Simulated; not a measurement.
Records of electronic-structure calculations. Some values are withheld and marked by numbers in brackets.

```json
{"subject": "Lattice dynamics of LaScN2 (built on the sites of a database entry of LaN)", "lattice_ang": [[4.181, 0.0, 0.0], [0.0, 4.181, 0.0], [0.0, 0.0, 3.5154]], "atoms": [["La", 0.5, 0.0, 0.2934], ["Sc", 0.0, 0.5, 0.8089], ["N", 0.5, 0.5, 0.9488], ["N", 0.0, 0.0, 0.9488]], "method": "DFT PBEsol, scalar-relativistic, plane waves, PAW", "program": "unnamed code", "settings_of_one_run": "cutoff 420 eV, 12×12×12 k-mesh, fixed occupations, PAW set soft 2", "cost": "1 run, 7 min in all on 4 threads of Arm Neoverse V1, shared host (the runs of this entry)", "notes": "The structure was built from a prototype and need not be the compound’s stable phase. The program’s warnings: field response mesh resolution. With the field response the log warns that the k mesh is coarse for the force constants too, so the frequencies may not be converged. Spin-orbit coupling is left out, which can matter for the heavy elements here. The starting cell was built on a prototype and not taken from a measurement, so the phase need not exist. These are harmonic frequencies at zero temperature: anharmonic shifts, linewidths and thermal expansion are left out.", "results": {"space_group_within_0p01_a": "P4mm", "volume_per_atom": "15.4 Å³", "gap_on_the_k_mesh": "0.348 eV", "highest_optical_mode_at_the_zone_centre_no_lo_to_term": "[2]", "top_of_the_zone_centre_spectrum_with_the_field": "[1]", "lowest_optical_zone_centre_mode": "120 cm⁻¹", "mean_high_frequency_dielectric_constant": "12.5", "mean_static_dielectric_constant": "34.5", "largest_born_charge_third_of_the_trace": "4.14 e", "imaginary_modes_at_gamma_the_only_wavevector_solved": "none"}}
```

Fill in the bracketed values.

[1] top of the zone-centre spectrum with the field (LaScN2 (built on the sites of a database entry of LaN)): 577 cm⁻¹. With the macroscopic field of the longitudinal modes the top of the zone-centre spectrum lies at 577 cm⁻¹, against 492 cm⁻¹ without it.
[2] highest optical mode at the zone centre (no LO-TO term) (LaScN2 (built on the sites of a database entry of LaN)): 492 cm⁻¹. Without the field, the optical modes at Γ span 120 to 492 cm⁻¹.

[Logs are printed without paths, hosts, clocks, repeated set-up lines and the standing remarks that a program may print on its own settings, such as how far it seeks lower states.]

[Hosts, paths, dates, database ids (printed as entryN), source tags and the programs' standing remarks are cut or masked in the printed files.]
